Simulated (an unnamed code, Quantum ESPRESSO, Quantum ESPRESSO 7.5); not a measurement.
**Ni(100), 5 layers, one monolayer of C on top sites: vacuum level and surface dipole**

Aim: the work function of each face of Ni(100), 5 layers, one monolayer of C on top sites, and how it moves with functional, pseudopotentials and boundary condition.

Method: plane-wave DFT, PBE, GBRV ultrasoft pseudopotentials (geometry and cross-check by the unnamed code with PAW datasets; geometry under PBE), in Quantum ESPRESSO 7.5.

This is a report of a sequence of runs, with most program output left out.

## (1) Set-up

The cell holds 6 atoms: 5 Ni and 1 C. Cell: a = 2.489 Å, b = 2.489 Å, c = 26.040 Å, α = 90.0°, β = 90.0°, γ = 90.0°. It derives from Ni. Vacuum lies along c.

## (2) Geometry from the unnamed code

The geometry comes first, from a plane-wave PAW code, so that the later runs on this slab share one structure.

File input.yaml:

```yaml
crystal:
  lattice:
    - [2.4890158698, 0.0, 0.0]
    - [0.0, 2.4890158698, 0.0]
    - [0.0, 0.0, 26.04]
  atoms:
    - { symbol: Ni, position: [0.0, 0.0, 0.3187403994], spin: 0.7 }
    - { symbol: Ni, position: [0.5, 0.5, 0.386328725], spin: 0.7 }
    - { symbol: Ni, position: [0.0, 0.0, 0.4539170507], spin: 0.7 }
    - { symbol: Ni, position: [0.5, 0.5, 0.5215053763], spin: 0.7 }
    - { symbol: Ni, position: [0.0, 0.0, 0.589093702], spin: 0.7 }
    - { symbol: C, position: [0.0, 0.0, 0.6658986175] }
magnetization:
  spin_polarized: true
kpoints:
  mp_grid: { grid: [12, 12, 1] }
hamiltonian:
  xc: pbe
scf:
  occupations: { method: fermi_dirac, width: 0.1 }
  convergence: { dr2_threshold: 1.0e-08 }
efield:
  axis: 3
  dipole_correction: true
  ramp_position: 0.97
  ramp_width: 0.04
relax:
  f_tol: 0.01
  constraints: [{ sites: [0, 1, 2] }]
output:
  write_potential: true
  write_density: true
  volumetric_format: npy
```

Run with:

```console
$ dft run input.yaml --threads 4 --pin off --max-ram 8192MiB --backend cpu --events-out ev --progress --plain --runs-dir out
```

Elapsed: 2.5 min, on 4 threads of Arm Neoverse V1, shared host; peak memory 0.75 GiB; 9.7 min of CPU time.

Step by step:

| step | energy less that of the first step (eV) | largest force component (eV/Å) |
| --- | --- | --- |
| 1 | 0.0000 | 2.4707 |
| 2 | -0.2660 | 2.3010 |
| 3 | -0.4057 | 3.0222 |
| 4 | -0.5478 | 0.4636 |
| 5 | -0.5538 | 0.0724 |
| 6 | -0.5539 | 0.0009 |

Forces are held to the 8 operations that the run works with; a distortion that breaks them can't arise in this run.

The atoms that moved most (Å):

| atom | dx | dy | dz | length |
| --- | --- | --- | --- | --- |
| C6 | 0.000 | 0.000 | -0.261 | 0.261 |
| Ni5 | 0.000 | 0.000 | 0.064 | 0.064 |
| Ni4 | 0.000 | 0.000 | -0.020 | 0.020 |

Final coordinates:

```cif
data_structure
_symmetry_space_group_name_H-M 'P 1'
_symmetry_Int_Tables_number 1
_cell_length_a 2.4890
_cell_length_b 2.4890
_cell_length_c 26.0400
_cell_angle_alpha 90.000
_cell_angle_beta 90.000
_cell_angle_gamma 90.000
_cell_volume 161.32
loop_
_atom_site_label
_atom_site_type_symbol
_atom_site_fract_x
_atom_site_fract_y
_atom_site_fract_z
_atom_site_occupancy
Ni1 Ni 0.00000 0.00000 0.31874 1
Ni2 Ni 0.50000 0.50000 0.38633 1
Ni3 Ni 0.00000 0.00000 0.45392 1
Ni4 Ni 0.50000 0.50000 0.52074 1
Ni5 Ni 0.00000 0.00000 0.59155 1
C6 C 0.00000 0.00000 0.65586 1
```

The relaxation lowers the energy by 92 meV an atom. Held were the atoms numbered 1, 2 and 3; the forces quoted are those on the free ones.

Read from the output:

| Property | Result |
| --- | --- |
| free energy | -29444.5235 eV |
| energy at zero smearing | -29444.3849 eV |
| smearing term TS | 0.2772 eV |
| Fermi energy | 3.082 eV |
| total moment | 2.575 μB |
| absolute magnetization | 2.949 μB |
| site moments | 0.7600, 0.6956, 0.6505, 0.5490, 0.05937, 0.006386 μB |
| symmetry operations | 8 |
| work function of the upper face | 6.526 eV |
| work function of the lower face | 4.902 eV |
| dipole along the normal | -0.05560 e·Å |

## (3) Self-consistent run

The two faces differ, so the slab has a dipole. tefield with eamp = 0 and dipfield cancel the false field of the periodic images; the ramp (emaxpos, eopreg) must lie in the vacuum. pw.x drops all symmetry for this, which costs k-points.

Level of this step: plane-wave DFT, PBE, GBRV ultrasoft pseudopotentials (Quantum ESPRESSO 7.5).

File scf.in:

```
&control
  prefix = 'scf'
  outdir = './out'
  pseudo_dir = './pseudo'
  calculation = 'scf'
  tprnfor = .true.
  tefield = .true.
  dipfield = .true.
/
&system
  ibrav = 0
  nat = 6
  ntyp = 2
  ecutwfc = 40
  ecutrho = 200
  occupations = 'smearing'
  smearing = 'mv'
  degauss = 0.02
  edir = 3
  emaxpos = 0.97
  eopreg = 0.04
  eamp = 0.0
  nspin = 2
  starting_magnetization(1) = 0.12
/
&electrons
  conv_thr = 1e-07
  mixing_beta = 0.4
  electron_maxstep = 120
  mixing_mode = 'local-TF'
/
ATOMIC_SPECIES
  Ni  58.6934  ni_pbe_v1.4.uspp.F.UPF
  C   12.0110  c_pbe_v1.2.uspp.F.UPF
CELL_PARAMETERS angstrom
  2.48901586980000 0.00000000000000 0.00000000000000
  0.00000000000000 2.48901586980000 0.00000000000000
  0.00000000000000 0.00000000000000 26.04000000000000
ATOMIC_POSITIONS crystal
  Ni  0.000000000000 0.000000000000 0.318740399400
  Ni  0.500000000000 0.500000000000 0.386328725000
  Ni  0.000000000000 0.000000000000 0.453917050700
  Ni  0.500000000000 0.500000000000 0.520739414669
  Ni  -0.000000000000 0.000000000000 0.591548425838
  C   0.000000000000 0.000000000000 0.655857039196
K_POINTS automatic
  12 12 1 0 0 0
```

Run with:

```console
$ OMP_NUM_THREADS=1 mpirun -n 4 pw.x -nk 4 -in scf.in > scf.out
```

Numbers from this step:

- free energy: -23503.7919 eV
- Fermi energy: 2.995 eV
- total moment: 2.82 μB
- absolute magnetization: 3.27 μB
- dipole along the normal: -0.05596 e·Å
- site moments: 0.7512, 0.7092, 0.6788, 0.6012, 0.0758, 0.0104 μB

The run needed 66 iterations to bring the estimated error under 1e-07 Ry; the largest force on any atom, held or free, is 0.39 eV/Å. The cell keeps a moment of 2.8 μB.

## (4) Potential by pp.x

The vacuum level is read from the electrostatic potential (plot_num = 11), averaged over planes.

File pot.in:

```
&inputpp
  prefix = 'scf'
  outdir = './out'
  filplot = 'pot.dat'
  plot_num = 11
/
```

Run with:

```console
$ OMP_NUM_THREADS=1 mpirun -n 4 pp.x -in pot.in > pot.out
```

This step gave:

```
work function of the upper face                                       : 6.523 eV
slope of the potential above                                          : 1.24e-4 eV/Å
upper vacuum line continued to the top atoms, over the Fermi level    : 6.522 eV
work function of the lower face                                       : 4.889 eV
slope of the potential below                                          : -2.26e-4 eV/Å
lower vacuum line continued to the bottom atoms, over the Fermi level : 4.887 eV
```

The potential energy, planar mean oscillates, so the rows of the table below give means over windows of 1.85 Å about each position, cut where the curve ends. Its maxima inside the range that stand out by 2 % of the span (Å: eV): 9.1: -2.09, 11.0: -2.30, 12.7: -2.39, 14.5: -1.66, 16.3: -0.315, 25.1: 6.52. Its minima: 8.3: -21.3, 10.1: -21.5, 11.8: -21.5, 13.5: -21.4, 15.4: -21.6, 17.0: -10.5.

Electrostatic potential energy of an electron, with the sawtooth; zero at the Fermi level. Potential energy, planar mean against z; means over each step:

| z (Å) | potential energy, planar mean (eV) |
| --- | --- |
| 0.93 | 4.92 |
| 2.78 | 4.89 |
| 4.63 | 4.88 |
| 6.48 | 4.04 |
| 8.33 | -10.1 |
| 10.18 | -10.6 |
| 12.03 | -10.7 |
| 13.88 | -10.4 |
| 15.73 | -10.1 |
| 17.58 | -1.50 |
| 19.43 | 6.46 |
| 21.28 | 6.52 |
| 23.13 | 6.52 |
| 24.98 | 6.35 |

Electrostatic potential energy in the ca plane at fractional y = 0.000, with atoms of Ni and C within 0.2 Å of it. With pseudopotentials it is smooth inside the atoms' cores, unlike the true potential.

Ten even steps from '0' (-106 eV) to '9' (7 eV), each cell a mean:
```
01699999830279999972037733799999999999999999
45899999864689999986468877899999999999999999
88999999988899999998889999999999999999999999
99999999999999999999999999999999999999999999
89999999998999999999899999999999999999999999
77899999976789999987678988999999999999999999
12699999831379999973147744799999999999999999
00599999710179999961017611699999999999999999
```
Columns run along c (16.0 Å, from fractional 0.32 to 0.93 of the cell; values clipped at the 3rd and 97th percentile), rows up along a (2.5 Å). Atoms in or near the plane, at fractional coordinates: Ni at (0.32, 0.00), Ni at (0.45, 0.00), Ni at (0.59, 0.00), C at (0.66, 0.00).

The vacuum is flat to 0.2 meV/Å, so its level is well defined. Inside the slab the curve depends on the local part of the pseudopotentials; only the vacuum level has a meaning of its own.

## (5) Macroscopic average

A running mean over one period damps the atomic wiggles and leaves the mean of this pseudopotential's potential.

File avg.in:

```
1
pot.dat
1.0
592
3
3.3259179793
```

Run with:

```console
$ OMP_NUM_THREADS=1 average.x < avg.in > avg.out
```

Numbers from this step:

| Quantity | Value |
| --- | --- |
| average.x's running mean inside the slab, on the run's own zero | -8.014 eV |
| mean potential by an exact Fourier window inside the slab, on the run's own zero | -8.014 eV |

The potential energy (planar mean) oscillates, so the rows of the table below give means over windows of 1.76 Å about each position, cut where the curve ends. Its maxima inside the range that stand out by 2 % of the span (Å: eV): 9.2: -2.07, 11.0: -2.21, 12.7: -2.35, 14.5: -1.66, 16.4: -0.288, 25.2: 6.53. Its minima: 8.3: -21.3, 10.0: -21.4, 11.8: -21.4, 13.5: -21.4, 15.4: -21.6, 17.1: -10.7.

Electrostatic potential energy of an electron, with the sawtooth; zero at the Fermi level; window 1.7600 Å. Table of potential energy by z; means over each step:

| z (Å) | planar mean (eV) | running mean (eV) |
| --- | --- | --- |
| 0.88 | 4.92 | 5.01 |
| 2.64 | 4.89 | 4.89 |
| 4.40 | 4.88 | 4.88 |
| 6.16 | 4.54 | 4.14 |
| 7.92 | -9.18 | -7.30 |
| 9.68 | -10.9 | -10.9 |
| 11.44 | -11.0 | -11.0 |
| 13.20 | -11.0 | -11.0 |
| 14.96 | -10.6 | -10.4 |
| 16.72 | -5.06 | -5.58 |
| 18.48 | 5.34 | 4.15 |
| 20.24 | 6.52 | 6.51 |
| 22.00 | 6.52 | 6.52 |
| 23.76 | 6.52 | 6.52 |
| 25.52 | 6.21 | 6.08 |

Where the running mean is not flat inside, average.x's window, rounded to the grid, doesn't match the spacings there.

## (6) Density by pp.x

The density shows how far the electrons spill into the vacuum.

File rho.in:

```
&inputpp
  prefix = 'scf'
  outdir = './out'
  filplot = 'rho.dat'
  plot_num = 0
/
```

Run with:

```console
$ OMP_NUM_THREADS=1 mpirun -n 4 pp.x -in rho.in > rho.out
```

Read from the output:

* electrons by integration: 94.00 e

The valence density, planar mean oscillates, so the rows of the table below give means over windows of 1.74 Å about each position, cut where the curve ends. Its maxima inside the range that stand out by 2 % of the span (Å: e/Å³): 8.3: 3.83, 10.1: 3.87, 11.8: 3.87, 13.5: 3.85, 15.4: 3.87, 16.8: 0.468. Its minima: 9.1: 0.364, 11.0: 0.366, 12.7: 0.374, 14.5: 0.312, 16.3: 0.359.

Mean over planes. Valence density, planar mean against z; means over each step:

z (Å), valence density, planar mean (e/Å³) and a bar:
```
     4.35       0.00 
     6.09       0.01 
     7.83       1.48 ###########################
     9.57       1.65 ##############################
    11.31       1.65 ##############################
    13.05       1.67 ##############################
    14.79       1.54 ############################
    16.53       0.61 ###########
    18.27       0.11 ##
    20.01       0.00 
    21.75       0.00
```

Valence density in the ca plane at fractional y = 0.000, with atoms of Ni and C within 0.2 Å of it. It is the smooth field of the valence electrons, not physical close to the nuclei.

Ten steps, logarithmic in the rise over the least value, from '0' (0 e/Å³) to '9' (39 e/Å³), each cell a mean:
```
98511001279731100137973333210000000000000000
65211111146421111124642222210000000000000000
22111111112111111111211111100000000000000000
11111111111111111111111010000000000000000000
11111111111111111111111111000000000000000000
33211111133311111113321122100000000000000000
88411001268731100137863333210000000000000000
99510001389841100148984333310000000000000000
```
Columns run along c (16.0 Å, from fractional 0.32 to 0.93 of the cell), rows up along a (2.5 Å). Atoms in or near the plane, at fractional coordinates: Ni at (0.32, 0.00), Ni at (0.45, 0.00), Ni at (0.59, 0.00), C at (0.66, 0.00).

The density integrates to 94.000 electrons, as the 94 of the input ask.

## (7) Projections on atomic orbitals

Projections on atomic orbitals tell which layers and orbitals hold the states near the zero of energy.

File pdos.in:

```
&projwfc
  prefix = 'scf'
  outdir = './out'
  filpdos = 'pdos'
  Emin = -5.005
  Emax = 6.995
  DeltaE = 0.1
  ngauss = 0
  degauss = 0.01
/
```

Run with:

```console
$ OMP_NUM_THREADS=1 mpirun -n 4 projwfc.x -in pdos.in > pdos.out
```

Read from the output:

```
spilling of the projection : 0.0022
```

Projected DOS an atom, spin up over height of the atomic layer and energy from the Fermi level. Columns are the atomic layers from the bottom up.

Ten even steps from '_' (0.00 states/eV) to '@' (2.20 states/eV), each cell a mean:
```
________....
________....
________....
______......
------++::__
@@##**%%--__
@@******==__
%%====++--..
##**##****..
==++++++##..
======--==..
::======++..
::++==----__
..::::::--..
__........__
____________
____________
____________
____________
____________
____________
____________
```
Columns: height of the atomic layer (Å) from 8.3 to 17.1; rows upwards: energy from the Fermi level (eV) from -8.00 to 1.40.

Projected DOS an atom, spin dn over height of the atomic layer and energy from the Fermi level. Columns are the atomic layers from the bottom up.

Ten even steps from '0' (0.00 states/eV) to '9' (1.97 states/eV), each cell a mean:
```
100012
101111
554311
967821
955720
965740
756530
566541
445491
344361
255361
132351
122251
011131
000010
000000
000000
000000
000000
000000
000000
000000
```
Columns: height of the atomic layer (Å) from 8.3 to 17.1; rows upwards: energy from the Fermi level (eV) from -8.00 to 1.40.

The atomic orbitals miss 0.2 % of the occupied states; for empty states the projections can miss much more.

## (8) Self-consistent run, with startingpot = atomic

A first try, with the settings that serve most slabs.

File esm.try.in:

```
&control
  prefix = 'esm'
  outdir = './out'
  pseudo_dir = './pseudo'
  calculation = 'scf'
  tprnfor = .true.
/
&system
  ibrav = 0
  nat = 6
  ntyp = 2
  ecutwfc = 40
  ecutrho = 200
  occupations = 'smearing'
  smearing = 'mv'
  degauss = 0.02
  assume_isolated = 'esm'
  esm_bc = 'bc1'
  nspin = 2
  starting_magnetization(1) = 0.12
/
&electrons
  conv_thr = 1e-07
  mixing_beta = 0.4
  electron_maxstep = 120
  mixing_mode = 'local-TF'
/
ATOMIC_SPECIES
  Ni  58.6934  ni_pbe_v1.4.uspp.F.UPF
  C   12.0110  c_pbe_v1.2.uspp.F.UPF
CELL_PARAMETERS angstrom
  2.48901586980000 0.00000000000000 0.00000000000000
  0.00000000000000 2.48901586980000 0.00000000000000
  0.00000000000000 0.00000000000000 26.04000000000000
ATOMIC_POSITIONS crystal
  Ni  0.000000000000 0.000000000000 -0.168558319898
  Ni  0.500000000000 0.500000000000 -0.100969994298
  Ni  0.000000000000 0.000000000000 -0.033381668598
  Ni  0.500000000000 0.500000000000 0.033440695370
  Ni  -0.000000000000 0.000000000000 0.104249706540
  C   0.000000000000 0.000000000000 0.168558319898
K_POINTS automatic
  12 12 1 0 0 0
```

Run with:

```console
$ OMP_NUM_THREADS=1 mpirun -n 4 pw.x -nk 4 -in esm.try.in > esm.try.out
```

The run ended without convergence. The estimated SCF accuracy went from 3.88e+03 Ry in the first cycle kept to 0.794 Ry at best and 9.03 Ry in the last.

From atomic densities this run did not converge under open boundaries; a start from the density of a periodic run is one way round.

## (9) Self-consistent run

A plain periodic run, loosely converged, makes a sound starting density. Its levels are not used.

esm.pre.in, as its differences from the input of step 8:

```diff
@@ -1,3 +1,3 @@
 &control
-  prefix = 'esm'
+  prefix = 'esm.pre'
   outdir = './out'
@@ -16,4 +16,2 @@
   degauss = 0.02
-  assume_isolated = 'esm'
-  esm_bc = 'bc1'
   nspin = 2
@@ -22,3 +20,3 @@
 &electrons
-  conv_thr = 1e-07
+  conv_thr = 1e-05
   mixing_beta = 0.4
```

Run with:

```console
$ OMP_NUM_THREADS=1 mpirun -n 4 pw.x -nk 4 -in esm.pre.in > esm.pre.out
```

This step gave:

| Item | Value |
| --- | --- |
| free energy | -23503.7950 eV |
| Fermi energy | 3.018 eV |
| total moment | 2.83 μB |
| site moments | 0.7522, 0.709, 0.6789, 0.6005, 0.0757, 0.0106 μB |

(Continued in part 2 of 2.)

[Logs are printed without paths, hosts, clocks, repeated set-up lines and the standing remarks that a program may print on its own settings, such as how far it seeks lower states.]

[Hosts, paths, dates, database ids (printed as entryN), source tags and the programs' standing remarks are cut or masked in the printed files.]

[Maps of the electrostatic potential energy from the unnamed code leave out the sawtooth potential of an applied field or a dipole correction, so their vacuum need not be flat; planar profiles and work functions include it.]
